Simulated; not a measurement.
# Ionisation potential and electron affinity of LuSb (honeycomb monolayer), part 2 of 2

How far do hybrids and GW move each band edge of LuSb (honeycomb monolayer) on an absolute scale?

Density functionals and G0W0, plane waves, PAW, Coulomb interaction cut off across the vacuum. Known limits of the many-body steps: not at the basis limit; coarse mesh for a sheet; no spin-orbit coupling.

So far. Step 5 (PBE0, 3×3×1 mesh): The gap stands +1.46 eV against PBE, and the valence top moves to (0.333, 0.333, 0.000). Step 6 (G0W0@PBE, 128 bands, 3×3×1 mesh): The gap on the mesh goes from 1.69 eV to 2.88 eV, a correction of +1.19 eV, though a band edge has moved to another state. The start differs from the 1.66 eV found before because this mesh misses an edge.

In doubt: one-shot GW on d or f shells is unsure (steps 6, 7, 8, 9), so the values of those runs are not to be relied on.

## (7) G0W0@PBE, 327 bands, 3×3×1 mesh

Level of this step: G0W0 on PBE, plane waves, PAW.

Another rung: the empty bands reach about as high as the screening cutoff, so the two stay in balance.

Input file input.yaml:

```yaml
crystal:
  lattice:
    - [4.9792884768, 0.0, 0.0]
    - [-2.4896442384, 4.3121903137, 0.0]
    - [0.0, 0.0, 23.2]
  atoms:
    - { symbol: Lu, position: [0.3333333333, 0.6666666667, 0.4998709383] }
    - { symbol: Sb, position: [0.6666666667, 0.3333333333, 0.5001290617] }
  periodic: [true, true, false]
kpoints:
  mp_grid: { grid: [3, 3, 1] }
hamiltonian:
  xc: pbe
scf:
  occupations: { method: fixed }
gw:
  n_empty_bands: 307
  ecut_chi: 42.0
  qp_bands: [v2, c2]
  qp_kpoints: band_edges
  screening: { model: contour_deformation }
```

Launch:

```console
$ dft run input.yaml --threads 4 --pin off --max-ram 13824MiB --backend cpu --events-out ev --progress --plain --runs-dir out
```

Numbers of over 12 decimals in the logs are rounded to 6 here.

Log:

```text
[...]
Crystal: 2 atoms, lattice volume = 498.142 Å³
Basis set: ecut = 420 eV, 9731 PW (Γ)
Bands: 24, of which v1, the nominal top of the filled ones, is band 20 counted from 1 (19 counted from 0)
Symmetry: 6 space group operations
[...]
k-points: 3 of 9 (time reversal used)
[...]
1    21     -2.7421    -5.4953    -3.9054   -10.0790  0.7070    -2.0384    -2.0638  root
     1    22     -2.0876    -8.0588    -4.1712   -13.0992  0.6867    -1.1674    -1.2184  root
     2    19     -5.4071   -13.5439     1.5092   -11.2425  0.7217    -6.2291    -6.1992  root
     2    20     -4.8819   -12.7016     0.9776   -10.9976  0.7168    -5.6311    -5.6083  root
     2    21     -2.6751    -9.1691    -3.3378   -13.4056  0.7183    -1.7407    -1.7764  root
     2    22     -2.6349    -7.0951    -3.5567   -11.4372  0.7136    -1.8198    -1.8494  root
[key lines of the parts left out:]
SCF converged after 7 iterations
Free energy (F): -21216.665189 eV
Fermi energy:    -4.881889 eV
```

Elapsed: 45 s, on 4 threads of Arm Neoverse V1, shared host; peak memory 2.8 GiB.

This step gave:

- bands summed: 327
- plane waves in the screening matrix: 319
- G0W0 gap on the mesh: 3.025 eV
- k of the valence top: 0.3333, 0.3333, 0
- k of the conduction bottom: 0, 0, 0
- starting gap on the mesh: 1.688 eV
- least direct G0W0 gap on the computed points: 3.250 eV

Against the run with 3×3×1 mesh, 108 empty bands, screening to 21 eV, the gap moves by +0.15 eV.

## (8) G0W0@PBE, 682 bands, 3×3×1 mesh

Changes to input.yaml since step 7:

```diff
@@ -15,5 +15,6 @@
   occupations: { method: fixed }
+  convergence: { dr2_threshold: 1.0e-10 }
 gw:
-  n_empty_bands: 307
-  ecut_chi: 42.0
+  n_empty_bands: 662
+  ecut_chi: 70.0
   qp_bands: [v2, c2]
```

Log:

```text
[...]
Crystal: 2 atoms, lattice volume = 498.142 Å³
Basis set: ecut = 420 eV, 9731 PW (Γ)
Bands: 24, of which v1, the nominal top of the filled ones, is band 20 counted from 1 (19 counted from 0)
Symmetry: 6 space group operations
[...]
k-points: 3 of 9 (time reversal used)
[...]
1    21     -2.7420    -5.4953    -3.9813   -10.0789  0.7059    -2.1201    -2.1397  root
     1    22     -2.0875    -8.0588    -4.2881   -13.0991  0.6826    -1.2987    -1.3353  root
     2    19     -5.4070   -13.5437     1.3445   -11.2424  0.7192    -6.4112    -6.3638  root
     2    20     -4.8818   -12.7016     0.8174   -10.9975  0.7145    -5.8052    -5.7685  root
     2    21     -2.6750    -9.1691    -3.4879   -13.4056  0.7147    -1.9028    -1.9264  root
     2    22     -2.6348    -7.0950    -3.6573   -11.4370  0.7107    -1.9280    -1.9500  root
[key lines of the parts left out:]
SCF converged after 10 iterations
Free energy (F): -21216.665189 eV
Fermi energy:    -4.881796 eV
```

Elapsed: 2.8 min, on 4 threads; peak memory 6.4 GiB; 11 min of CPU time.

Numbers from this step:

```
bands summed                                 : 682
plane waves in the screening matrix          : 649
G0W0 gap on the mesh                         : 3.113 eV
k of the valence top                         : 0.3333, 0.3333, 0
k of the conduction bottom                   : 0, 0, 0
starting gap on the mesh                     : 1.688 eV
least direct G0W0 gap on the computed points : 3.310 eV
```

Against the run with 3×3×1 mesh, 307 empty bands, screening to 42 eV, the gap moves by +0.09 eV.

## (9) G0W0@PBE, 1237 bands, 3×3×1 mesh

Changes to input.yaml since step 8:

```diff
@@ -15,6 +15,5 @@
   occupations: { method: fixed }
-  convergence: { dr2_threshold: 1.0e-10 }
 gw:
-  n_empty_bands: 662
-  ecut_chi: 70.0
+  n_empty_bands: 1217
+  ecut_chi: 105.0
   qp_bands: [v2, c2]
```

Log:

```text
[...]
Crystal: 2 atoms, lattice volume = 498.142 Å³
Basis set: ecut = 420 eV, 9731 PW (Γ)
Bands: 24, of which v1, the nominal top of the filled ones, is band 20 counted from 1 (19 counted from 0)
Symmetry: 6 space group operations
[...]
k-points: 3 of 9 (time reversal used)
[...]
1    21     -2.7421    -5.4953    -4.0350   -10.0790  0.7057    -2.1776    -2.1934  root
     1    22     -2.0876    -8.0588    -4.3715   -13.0992  0.6805    -1.3902    -1.4187  root
     2    19     -5.4071   -13.5439     1.2545   -11.2425  0.7185    -6.5118    -6.4540  root
     2    20     -4.8819   -12.7016     0.7321   -10.9976  0.7138    -5.8975    -5.8539  root
     2    21     -2.6751    -9.1691    -3.5881   -13.4056  0.7130    -2.0098    -2.0267  root
     2    22     -2.6349    -7.0951    -3.7283   -11.4372  0.7091    -2.0039    -2.0211  root
[key lines of the parts left out:]
SCF converged after 7 iterations
Free energy (F): -21216.665189 eV
Fermi energy:    -4.881889 eV
```

Wall time 10 min (4 threads); peak memory 10 GiB; 35 min of CPU time.

This step gave:

```yaml
bands_summed: 1237
plane_waves_in_the_screening_matrix: 1173
g0w0_gap_on_the_mesh: 3.148 eV
k_of_the_valence_top: 0.3333, 0.3333, 0
k_of_the_conduction_bottom: 0, 0, 0
starting_gap_on_the_mesh: 1.688 eV
least_direct_g0w0_gap_on_the_computed_points: 3.330 eV
```

Against the run with 3×3×1 mesh, 662 empty bands, screening to 70 eV, the gap moves by +0.03 eV.

## (10) Edges on one scale

Energies in eV below the vacuum level of the top face. Times are wall times on 4 threads of Arm Neoverse V1, shared host, good to a factor of about two.

```
               level   mesh  ionisation potential  electron affinity  difference     time
                 PBE  6×6×1                  4.87               3.22        1.66    6.3 s
              r2SCAN  6×6×1                  5.08               2.96        2.12    9.3 s
               HSE06  3×3×1                  5.26               2.85        2.41     45 s
                PBE0  3×3×1                  5.63               2.50        3.12     45 s
 G0W0@PBE, 128 bands  3×3×1                  5.36               2.48        2.88     10 s
 G0W0@PBE, 327 bands  3×3×1                  5.62               2.59        3.03     45 s
 G0W0@PBE, 682 bands  3×3×1                  5.78               2.66        3.11  2.8 min
G0W0@PBE, 1237 bands  3×3×1                  5.86               2.71        3.15   10 min
```

## (11) Summary of results

```
PBE                                            : IP 4.87 eV, EA 3.22 eV
r2SCAN                                         : IP 5.08 eV, EA 2.96 eV
HSE06                                          : IP 5.26 eV, EA 2.85 eV
PBE0                                           : IP 5.63 eV, EA 2.50 eV
G0W0@PBE, 1237 bands (short of the band limit) : IP 5.86 eV, EA 2.71 eV
estimated G0W0 limit                           : IP 5.97 eV, EA 2.78 eV
known limits                                   : not at the basis limit; coarse mesh for a sheet; no spin-orbit coupling
```

**Reading.** From 128 to 1237 bands the ionisation potential grows by +0.50 eV while the gap changes by +0.27 eV. A line in one over the bands estimates limits of 5.97 eV and 2.78 eV; the pair below gives 5.92 eV for the first. The 3×3×1 mesh misses a band edge: over a band path and the mesh of a run apart the PBE gap is 1.66 eV, so the G0W0 gap over the zone may lie about 0.03 eV below its value on the mesh. Absolute G0W0 levels, the valence edge above all, usually converge more slowly with bands than the gap, and all values hold for this one mesh. The mesh in the plane is coarse for a sheet; gap and any exciton binding can still move on denser ones. The many-body steps are scalar-relativistic: spin-orbit coupling is not in them.

[Paths, hosts, dates, memory and timing lines, banners, echoed tables and standing remarks are left out of the program output.]

[Logs are printed without paths, hosts, clocks, repeated set-up lines and the standing remarks that a program may print on its own settings, such as how far it seeks lower states.]

[Runs of the session that timed out or met a known fault of the program may be left out.]

[Cells called generated may have been cut or substituted from an entry of the Crystallography Open Database or the Materials Project.]

[Hosts, paths, dates, database ids (printed as entryN), source tags and the programs' standing remarks are cut or masked in the printed files.]
